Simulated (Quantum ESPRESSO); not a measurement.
# SiC (4H polytype, cell built by hand): band edges, effective masses and transport, part 4 of 7

Wanted: the gap, valleys, effective masses and constant-relaxation-time transport of SiC (4H polytype, cell built by hand).

Quantum ESPRESSO 7.5; DFT PBEsol, scalar-relativistic, plane waves, GBRV ultrasoft pseudopotentials.

So far, gap on the ground-state mesh (eV): step 2 (a first look on a coarse mesh) 2.11; step 3 (relaxing the structure) 2.23. The relaxed cell has a = 3.078, c = 10.075 Å (conventional setting).

## 5. Band mesh and path

A mesh of 18×18×6 points at fixed density shows where the extrema lie and feeds the interpolation.

File nscf.in:

```
&CONTROL
  verbosity = 'high'
  calculation = 'nscf'
  prefix      = 'x'
  outdir      = './tmp'
  pseudo_dir  = './pseudo'
/
&SYSTEM
  nbnd = 30
  ibrav       = 0
  nat         = 8
  ntyp        = 2
  ecutwfc     = 45.0
  ecutrho     = 270.0
  occupations = 'fixed'
/
&ELECTRONS
  diago_full_acc = .true.
  diago_thr_init = 1.0d-9
  conv_thr         = 1.0d-12
  mixing_beta      = 0.7
  electron_maxstep = 100
/
ATOMIC_SPECIES
 Si     28.0850  Si.upf
 C      12.0110  C.upf
CELL_PARAMETERS angstrom
     3.077758089    0.000000000    0.000000000
    -1.538879044    2.665416692    0.000000000
     0.000000000    0.000000000   10.074949602
ATOMIC_POSITIONS crystal
 Si     0.666666667   0.333333333  -0.000087004
 Si     0.000000000   0.000000000   0.249842133
 Si     0.333333333   0.666666667   0.499912996
 Si     0.000000000   0.000000000   0.749842133
 C      0.666666667   0.333333333   0.187942696
 C      0.000000000   0.000000000   0.437302175
 C      0.333333333   0.666666667   0.687942696
 C      0.000000000   0.000000000   0.937302175
K_POINTS automatic
 18 18 6 0 0 0
```

The run is started by

```bash
$ OMP_NUM_THREADS=1 mpirun -n 4 pw.x -nk 4 -in nscf.in > nscf.out
```

Output:

```text
[banner, memory and clock lines left out]
Program PWSCF v.7.5

     Atomic positions and unit cell read from directory:
     ./tmp/x.save/

     Message from routine setup:
     using ibrav=0 with symmetry is DISCOURAGED, use correct ibrav instead

     G-vector sticks info

     bravais-lattice index     =            0
     lattice parameter (alat)  =       5.8161  a.u.
     unit-cell volume          =     557.7494 (a.u.)^3
     number of atoms/cell      =            8
     number of atomic types    =            2
     number of electrons       =        32.00
     number of Kohn-Sham states=           30
     kinetic-energy cutoff     =      45.0000  Ry
     charge density cutoff     =     270.0000  Ry
     Exchange-correlation= SLA  PW   PSX  PSC
                           (   1   4  10   8   0   0   0)

     celldm(1)=   5.816120  celldm(2)=   0.000000  celldm(3)=   0.000000
     celldm(4)=   0.000000  celldm(5)=   0.000000  celldm(6)=   0.000000

     crystal axes: (cart. coord. in units of alat)
               a(1) = (   1.000000   0.000000   0.000000 )
               a(2) = (  -0.500000   0.866025   0.000000 )
               a(3) = (   0.000000   0.000000   3.273470 )

     reciprocal axes: (cart. coord. in units 2 pi/alat)
               b(1) = (  1.000000  0.577350 -0.000000 )
               b(2) = (  0.000000  1.154701  0.000000 )
               b(3) = (  0.000000 -0.000000  0.305486 )

     PseudoPot. # 1 for Si read from file:
     ./pseudo/Si.upf
     Pseudo is Ultrasoft + core correction, Zval =  4.0
     Using radial grid of  899 points,  6 beta functions with:
                l(1) =   0
                l(2) =   0
                l(3) =   1
                l(4) =   1
                l(5) =   2
                l(6) =   2
     Q(r) pseudized with  8 coefficients,  rinner =    0.900   0.900   0.900
                                                       0.900   0.900

     PseudoPot. # 2 for C  read from file:
     ./pseudo/C.upf
     Pseudo is Ultrasoft + core correction, Zval =  4.0
     Using radial grid of  721 points,  4 beta functions with:
                l(1) =   0
                l(2) =   0
                l(3) =   1
                l(4) =   1
     Q(r) pseudized with  8 coefficients,  rinner =    1.100   1.100   1.100

     atomic species   valence    mass     pseudopotential
     Si                4.00    28.08500     Si( 1.00)
     C                 4.00    12.01100     C ( 1.00)

     12 Sym. Ops. (no inversion) found ( 6 have fractional translation)

   Cartesian axes

     site n.     atom                  positions (alat units)
         1        Si     tau(   1) = (   0.5000000   0.2886751  -0.0002848  )
         2        Si     tau(   2) = (   0.0000000   0.0000000   0.8178508  )
         3        Si     tau(   3) = (  -0.0000000   0.5773503   1.6364503  )
         4        Si     tau(   4) = (   0.0000000   0.0000000   2.4545859  )
         5        C      tau(   5) = (   0.5000000   0.2886751   0.6152248  )
         6        C      tau(   6) = (   0.0000000   0.0000000   1.4314957  )
         7        C      tau(   7) = (  -0.0000000   0.5773503   2.2519600  )
         8        C      tau(   8) = (   0.0000000   0.0000000   3.0682308  )

   Crystallographic axes

     site n.     atom                  positions (cryst. coord.)
         1        Si     tau(   1) = (  0.6666667  0.3333333 -0.0000870  )
         2        Si     tau(   2) = (  0.0000000  0.0000000  0.2498421  )
         3        Si     tau(   3) = (  0.3333333  0.6666667  0.4999130  )
         4        Si     tau(   4) = (  0.0000000  0.0000000  0.7498421  )
         5        C      tau(   5) = (  0.6666667  0.3333333  0.1879427  )
         6        C      tau(   6) = (  0.0000000  0.0000000  0.4373022  )
         7        C      tau(   7) = (  0.3333333  0.6666667  0.6879427  )
         8        C      tau(   8) = (  0.0000000  0.0000000  0.9373022  )

     number of k points=   148
                       cart. coord. in units 2pi/alat
        k(    1) = (   0.0000000   0.0000000   0.0000000), wk =   0.0010288
        k(    2) = (   0.0000000   0.0000000   0.0509144), wk =   0.0020576
        k(    3) = (   0.0000000   0.0000000   0.1018287), wk =   0.0020576
        k(    4) = (   0.0000000   0.0000000  -0.1527431), wk =   0.0010288
        k(    5) = (   0.0000000   0.0641500   0.0000000), wk =   0.0061728
        k(    6) = (   0.0000000   0.0641500   0.0509144), wk =   0.0123457
        [...]

                       cryst. coord.
        k(    1) = (   0.0000000   0.0000000   0.0000000), wk =   0.0010288
        k(    2) = (   0.0000000   0.0000000   0.1666667), wk =   0.0020576
        k(    3) = (   0.0000000   0.0000000   0.3333333), wk =   0.0020576
        k(    4) = (   0.0000000   0.0000000  -0.5000000), wk =   0.0010288
        k(    5) = (   0.0000000   0.0555556   0.0000000), wk =   0.0061728
        k(    6) = (   0.0000000   0.0555556   0.1666667), wk =   0.0123457
        [...]

     Dense  grid:    41835 G-vectors     FFT dimensions: (  32,  32, 100)

     Smooth grid:    22773 G-vectors     FFT dimensions: (  25,  25,  90)

     Dynamical RAM for                 wfc:       1.30 MB

     Dynamical RAM for     wfc (w. buffer):       1.30 MB

     Dynamical RAM for           str. fact:       1.28 MB

     Dynamical RAM for           local pot:       0.00 MB

     Dynamical RAM for          nlocal pot:       4.51 MB

     Dynamical RAM for                qrad:       2.64 MB

     Dynamical RAM for          rho,v,vnew:       4.26 MB

     Dynamical RAM for           G-vectors:       2.57 MB

     Dynamical RAM for          h,s,v(r/c):       0.16 MB

     Dynamical RAM for          <psi|beta>:       0.05 MB

     Dynamical RAM for                 psi:       2.60 MB

     Dynamical RAM for                hpsi:       2.60 MB

     Dynamical RAM for                spsi:       2.60 MB

     Dynamical RAM for      wfcinit/wfcrot:       2.62 MB

     Dynamical RAM for           addusdens:      30.80 MB

     The potential is recalculated from file :
     ./tmp/x.save/charge-density

     Starting wfcs are   32 randomized atomic wfcs

     Band Structure Calculation
     Davidson diagonalization with overlap

     Computing kpt #:     1  of    37 on this pool

     Computing kpt #:     2  of    37 on this pool

     Computing kpt #:     3  of    37 on this pool

     Computing kpt #:     4  of    37 on this pool

     Computing kpt #:     5  of    37 on this pool

     Computing kpt #:     6  of    37 on this pool

     Computing kpt #:     7  of    37 on this pool

     Computing kpt #:     8  of    37 on this pool

     Computing kpt #:     9  of    37 on this pool

     Computing kpt #:    10  of    37 on this pool

     Computing kpt #:    11  of    37 on this pool

     Computing kpt #:    12  of    37 on this pool

     Computing kpt #:    13  of    37 on this pool

     Computing kpt #:    14  of    37 on this pool

     Computing kpt #:    15  of    37 on this pool

     Computing kpt #:    16  of    37 on this pool

[...]
Computing kpt #:    30  of    37 on this pool

     Computing kpt #:    31  of    37 on this pool

     Computing kpt #:    32  of    37 on this pool

     Computing kpt #:    33  of    37 on this pool

     Computing kpt #:    34  of    37 on this pool

     Computing kpt #:    35  of    37 on this pool

     Computing kpt #:    36  of    37 on this pool

     Computing kpt #:    37  of    37 on this pool

     ethr =  1.00E-09,  avg # of iterations = 46.0

     End of band structure calculation

          k = 0.0000 0.0000 0.0000 (  2837 PWs)   bands (ev):

    -6.0221  -4.8381  -4.8021  -2.4133   0.8053   5.0821   5.1205   8.2922
     8.2922   8.7555   8.7555   8.8986   8.8986   9.4344   9.4863   9.4863
    14.5207  15.0978  15.7378  15.7396  16.3915  16.3915  16.4082  16.4082
    16.8173  17.4695  17.4695  17.7406  17.7406  18.3136

          k = 0.0000 0.0000 0.0509 (  2855 PWs)   bands (ev):

    -5.9880  -5.1809  -4.4039  -2.5768   1.0242   4.1329   6.0805   8.3087
     8.3087   8.6644   8.6644   8.9977   8.9977   9.2366   9.4611   9.4611
    14.5448  15.0214  15.8313  15.8669  16.4127  16.4127  16.4234  16.4234
    16.7892  17.4504  17.4504  17.6877  17.6877  18.0288

          k = 0.0000 0.0000 0.1018 (  2854 PWs)   bands (ev):

    -5.8858  -5.4805  -3.9425  -2.9708   1.5834   3.2021   7.0392   8.3575
     8.3575   8.5417   8.5417   8.6989   9.1425   9.1425   9.3887   9.3887
    14.6155  14.8724  16.0220  16.1340  16.4567  16.4567  16.4575  16.4575
    16.7749  17.4251  17.4251  17.5363  17.5662  17.5662

          k = 0.0000 0.0000-0.1527 (  2884 PWs)   bands (ev):

    -5.7162  -5.7162  -3.4526  -3.4526   2.3375   2.3375   7.9340   7.9340
     8.4365   8.4365   8.4365   8.4365   9.2782   9.2782   9.2782   9.2782
    14.7281  14.7281  16.1873  16.1873  16.4781  16.4781  16.4781  16.4781
    17.0433  17.0433  17.4579  17.4579  17.4579  17.4579

     [... levels at further points cut ...]
          k = 0.3333 0.5774-0.1527 (  2820 PWs)   bands (ev):

    -1.3740  -1.3740  -1.2968  -1.2968   2.0763   2.0763   2.4016   2.4016
     3.6859   3.6859   4.4076   4.4076   6.7120   6.7120   7.0141   7.0141
    12.6052  12.6052  16.0971  16.0971  16.1059  16.1059  18.1917  18.1917
    19.6980  19.6980  20.0172  20.0172  20.2092  20.2092

     highest occupied, lowest unoccupied level (ev):     9.4863   11.6053

     XML data file, pseudopotentials, collected wavefunctions
```

Elapsed: 42 s, on 4 MPI ranks of Arm Neoverse V2, shared host; peak memory 0.09 GiB; 2.8 min of CPU time.

Numbers from this step:

* gap on the band mesh: 2.119 eV

(Continued in part 5 of 7.)

[Launcher and loader lines and one remark on files are left out of these logs.]

[Logs are printed without paths, hosts, clocks, repeated set-up lines and the standing remarks that a program may print on its own settings, such as how far it seeks lower states.]

[Hosts, paths, dates, database ids (printed as entryN), source tags and the programs' standing remarks are cut or masked in the printed files.]
